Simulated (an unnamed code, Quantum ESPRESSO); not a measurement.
# 1T-NbSSe, 1 layer: simulated STM images, part 2 of 2

Aim: filled- and empty-state images of 1T-NbSSe, 1 layer in the Tersoff-Hamann picture.

Quantum ESPRESSO 7.5; plane-wave DFT, PBEsol, GBRV ultrasoft pseudopotentials; geometry and cross-check by the unnamed code with PAW datasets.

So far. Step 2 (Relaxation with the unnamed code): The relaxation lowers the energy by 55 meV an atom. Step 4 (Potential by pp.x): The vacuum slopes by 30 meV/Å, alike on both sides: the field of the images of an uncorrected polar slab, so these levels are no clean work functions.

### 9. States from 0 to 2.2 eV

ildos3.in reads:

```
&inputpp
  prefix = 'nscf'
  outdir = './out'
  filplot = 'ildos3.dat'
  plot_num = 10
  emin = -0.4383
  emax = 1.7617
/
```

Launch:

```
$ OMP_NUM_THREADS=1 mpirun -n 4 pp.x -in ildos3.in > ildos3.out
```

Numbers from this step:

* corrugation, 0 to 2.2 eV, current set at 2.5 Å: 0.5516 Å
* decay constant κ of the states from 0 to 2.2 eV (the density falls as exp(−2κz)): 1.082 Å⁻¹

Window 0 to 2.2 eV. Table of planar mean of the window's density by height over the top atom:

| height over the top atom (Å) | planar mean of the window's density (e/Å³) |
| --- | --- |
| 1.50 | 0.00597 |
| 1.70 | 0.00390 |
| 1.90 | 0.00254 |
| 2.10 | 0.00166 |
| 2.30 | 0.00108 |
| 2.50 | 7.0e-4 |
| 2.70 | 4.5e-4 |
| 2.90 | 2.9e-4 |
| 3.10 | 1.9e-4 |
| 3.30 | 1.3e-4 |
| 3.50 | 8.6e-5 |
| 3.70 | 5.5e-5 |
| 3.90 | 3.2e-5 |
| 4.10 | 1.7e-5 |
| 4.30 | 1.1e-5 |
| 4.50 | 1.1e-5 |
| 4.70 | 1.1e-5 |
| 4.90 | 8.2e-6 |

Tip height over the top atom over a1 and a2. Window 0 to 2.2 eV about the Fermi level; constant current, set by the mean density at 2.5 Å.

Ten even steps from '0' (2.20 Å) to '9' (2.73 Å), each cell a mean:
```
013333465567677776665563333301
033333566678777787666553333101
233355567688797886666553332202
333456678897998878666543323332
355566878898999878666563333332
356767788898988978676543232333
556778898999989876665553323245
567888899998988887665433324344
568789899998997786554544244454
677788898897887775543435334354
677788899898777655544344344555
678877777788776555432222244555
667767777677555654433333344554
566766667666544443443344344454
556566566554543422433332244444
465454564553442422443323235445
343333433334444422442245444233
333333333242342333433334224232
233322333243453445444444422332
022023333233534555543532233322
001013233444555555544453233301
201022333555566666555543322101
```
Columns: a1 from 0 to 0.967; rows upwards: a2 from 0 to 0.967.

### 10. Cross-check with the unnamed code

A second code with its own PAW datasets, on the same atoms.

Level of this step: plane-wave DFT, PBE, unnamed-code PAW (unnamed code).

input.yaml reads:

```yaml
crystal:
  lattice:
    - [3.405, 0.0, 0.0]
    - [-1.7025, 2.9488164999, 0.0]
    - [0.0, 0.0, 19.4627737684]
  atoms:
    - { symbol: Se, position: [0.6666666667, 0.3333333333, 0.4171742103] }
    - { symbol: Nb, position: [0.0, 0.0, 0.5055653056], spin: 1.0 }
    - { symbol: S, position: [0.3333333333, 0.6666666667, 0.5830939871] }
magnetization:
  spin_polarized: true
kpoints:
  mp_grid: { grid: [24, 24, 1] }
hamiltonian:
  xc: pbe
scf:
  occupations: { method: fermi_dirac, width: 0.05 }
  convergence: { dr2_threshold: 1.0e-08 }
output:
  band_densities:
    - { e_range: [-1.0, 0.0] }
    - { e_range: [0.0, 1.0] }
    - { e_range: [-0.3, 0.0] }
    - { e_range: [0.0, 2.2] }
  write_potential: true
  write_density: true
  volumetric_format: npy
```

Launch:

```
$ dft run input.yaml --threads 4 --pin off --max-ram 8192MiB --backend cpu --events-out ev --progress --plain --runs-dir out
```

The job ended after 21 s (4 threads; peak memory 0.89 GiB; 81 s of CPU time).

Read from the output:

```
free energy                                                                     : -10926.2000 eV
energy at zero smearing                                                         : -10926.1916 eV
smearing term TS                                                                : 0.01668 eV
Fermi energy                                                                    : -0.09463 eV
corrugation, -1 to 0 eV, current set at 2.5 Å                                   : 1.048 Å
corrugation, -1 to 0 eV, current set at 3.5 Å                                   : 0.4573 Å
decay constant κ of the states from -1 to 0 eV (the density falls as exp(−2κz)) : 1.347 Å⁻¹
apparent barrier height (κ/0.512)², -1 to 0 eV                                  : 6.917 eV
corrugation, 0 to 1 eV, current set at 2.5 Å                                    : 0.5673 Å
corrugation, 0 to 1 eV, current set at 3.5 Å                                    : 0.1833 Å
decay constant κ of the states from 0 to 1 eV (the density falls as exp(−2κz))  : 1.146 Å⁻¹
apparent barrier height (κ/0.512)², 0 to 1 eV                                   : 5.004 eV
corrugation, -0.3 to 0 eV, current set at 2.5 Å                                 : 1.068 Å
corrugation, -0.3 to 0 eV, current set at 3.5 Å                                 : 0.3597 Å
```

Tip height over the top atom over a1 and a2. Window -1 to 0 eV about the Fermi level; constant current, set by the mean density at 2.5 Å.

Ten even steps from '_' (1.72 Å) to '@' (2.77 Å):
```
__..::==++****####%%%%%%%%%%%%####****++==::..__
..::==++****##%%%%%%%%%%%%%%%%%%##****++==::....
::==++**####%%%%%%@@@@@@@@%%%%%%####**++==::::::
==++**####%%%%@@@@@@@@@@@@@@%%%%####**++==--::--
++****##%%%%@@@@@@@@@@@@@@@@%%%%##****++==----==
****##%%%%@@@@@@@@@@@@@@@@@@%%%%##****++======++
**##%%%%@@@@@@@@@@@@@@@@@@@@%%%%##**++++====++++
####%%%%@@@@@@@@@@@@@@@@@@%%%%####**++++++++++**
##%%%%@@@@@@@@@@@@@@@@@@@@%%%%####**++++++++**##
##%%%%@@@@@@@@@@@@@@@@@@%%%%####****++++++****##
%%%%%%@@@@@@@@@@@@@@@@%%%%%%####****++++****####
%%%%%%@@@@@@@@@@@@@@%%%%%%####****++++++****####
%%%%%%%%@@@@@@@@%%%%%%%%####******++++******####
##%%%%%%%%%%%%%%%%%%######******++++++******####
####%%%%%%%%%%%%########******++++++++******####
####################********++++++++++********##
******####**************++++++++++++++++********
**************++++++++++++++++++++++++++++++++++
++++++++++++++++++++++++++********++++++++++++++
================++++++**************++++++======
::::::::----====++++****************++++====----
......::::--==++++****##########****++++==--::::
____..::--==++++**################**++++==--::..
____..::==++****######%%%%%%######****++==::..__
```
Columns: a1 from 0 to 0.958; rows upwards: a2 from 0 to 0.958.

Tip height over the top atom over a1 and a2. Window -1 to 0 eV about the Fermi level; constant current, set by the mean density at 3.5 Å.

Values in Å, 12 rows by 16 columns, each cell a mean:
```
3.24 3.29 3.37 3.43 3.50 3.54 3.57 3.58 3.58 3.56 3.52 3.48 3.41 3.34 3.27 3.23
3.33 3.38 3.46 3.51 3.57 3.60 3.62 3.62 3.60 3.58 3.53 3.48 3.41 3.35 3.29 3.29
3.42 3.47 3.54 3.58 3.62 3.64 3.65 3.64 3.62 3.58 3.53 3.48 3.41 3.37 3.35 3.37
3.49 3.54 3.59 3.62 3.65 3.66 3.65 3.64 3.61 3.58 3.52 3.48 3.43 3.40 3.41 3.44
3.54 3.58 3.61 3.64 3.65 3.65 3.64 3.62 3.59 3.55 3.51 3.47 3.44 3.44 3.46 3.49
3.56 3.59 3.61 3.63 3.63 3.63 3.61 3.59 3.56 3.53 3.49 3.47 3.46 3.47 3.49 3.52
3.55 3.57 3.58 3.59 3.59 3.58 3.56 3.54 3.52 3.49 3.47 3.47 3.47 3.48 3.50 3.52
3.51 3.52 3.53 3.53 3.52 3.52 3.50 3.49 3.48 3.47 3.46 3.46 3.47 3.48 3.49 3.50
3.45 3.45 3.45 3.45 3.45 3.45 3.45 3.46 3.46 3.46 3.47 3.46 3.46 3.46 3.45 3.45
3.36 3.35 3.35 3.36 3.39 3.41 3.44 3.45 3.47 3.48 3.48 3.47 3.45 3.43 3.40 3.38
3.26 3.26 3.29 3.32 3.38 3.42 3.46 3.48 3.50 3.50 3.49 3.47 3.43 3.39 3.34 3.30
3.21 3.23 3.29 3.35 3.42 3.47 3.51 3.53 3.54 3.53 3.51 3.47 3.42 3.36 3.28 3.23
```
Columns: a1 from 0 to 0.958; rows upwards: a2 from 0 to 0.958.

### 11. SCF with pw.x, with diagonalization = cg

A sensitivity test on the input.

Level of this step: plane-wave DFT, PBEsol, GBRV ultrasoft pseudopotentials (Quantum ESPRESSO 7.5).

scf.w0.in reads:

```
&control
  prefix = 'scf.w0'
  outdir = './out'
  pseudo_dir = './pseudo'
  calculation = 'scf'
  tprnfor = .true.
/
&system
  ibrav = 0
  nat = 3
  ntyp = 3
  ecutwfc = 40
  ecutrho = 200
  occupations = 'smearing'
  smearing = 'gaussian'
  degauss = 0.01
  nspin = 2
  starting_magnetization(2) = 0.17
/
&electrons
  conv_thr = 1e-07
  mixing_beta = 0.4
  electron_maxstep = 120
  mixing_mode = 'local-TF'
  diagonalization = 'cg'
/
ATOMIC_SPECIES
  Se  78.9710  se_pbesol_v1.uspp.F.UPF
  Nb  92.9064  nb_pbesol_v1.uspp.F.UPF
  S   32.0600  s_pbesol_v1.4.uspp.F.UPF
CELL_PARAMETERS angstrom
  3.40500000000807 0.00000000000000 0.00000000000000
  -1.70250000000404 2.94881649989301 0.00000000000000
  0.00000000000000 0.00000000000000 19.46277376840000
ATOMIC_POSITIONS crystal
  Se  0.666666666667 0.333333333333 0.417174210337
  Nb  -0.000000000000 -0.000000000000 0.505565305585
  S   0.333333333333 0.666666666667 0.583093987078
K_POINTS automatic
  12 12 1 0 0 0
```

Launch:

```
$ OMP_NUM_THREADS=1 mpirun -n 4 pw.x -nk 4 -in scf.w0.in > scf.w0.out
```

Beside the run it was changed from:

| quantity | this run | unchanged run | difference |
| --- | --- | --- | --- |
| free energy (eV) | -2523.156 | -2523.156 | -1.4e-7 |
| SCF iterations | 18 | 15 |  |

The free energy moves by -4.5e-05 meV an atom.

### 12. Results

| Item | Value |
| --- | --- |
| corrugation, -1 to 0 eV, current set at 2.5 Å | 1.05 Å |
| corrugation, 0 to 1 eV, current set at 2.5 Å | 0.55 Å |
| corrugation, -0.3 to 0 eV, current set at 2.5 Å | 1.02 Å |
| corrugation, 0 to 2.2 eV, current set at 2.5 Å | 0.55 Å |

**Reading.** The largest range of heights, 1.05 Å, belongs to the window -1 to 0 eV. For filled states (-1 to 0 eV) the brightest point lies 0.2 Å, in the plane, from a top S atom, and the map's contrast (largest over least) is 76. For empty states (0 to 1 eV) the brightest point lies 0.2 Å, in the plane, from a top S atom, and the map's contrast (largest over least) is 4.6. Corrugations from the two codes differ by at most 0.08 Å. The unnamed code ran under PBE. The images are Tersoff-Hamann maps for an s-wave tip at heights below those of a real microscope, with no tip-induced band bending.

[Logs are printed without paths, hosts, clocks, repeated set-up lines and the standing remarks that a program may print on its own settings, such as how far it seeks lower states.]

[Hosts, paths, dates, database ids (printed as entryN), source tags and the programs' standing remarks are cut or masked in the printed files.]

[Maps of the electrostatic potential energy from the unnamed code leave out the sawtooth potential of an applied field or a dipole correction, so their vacuum need not be flat; planar profiles and work functions include it.]
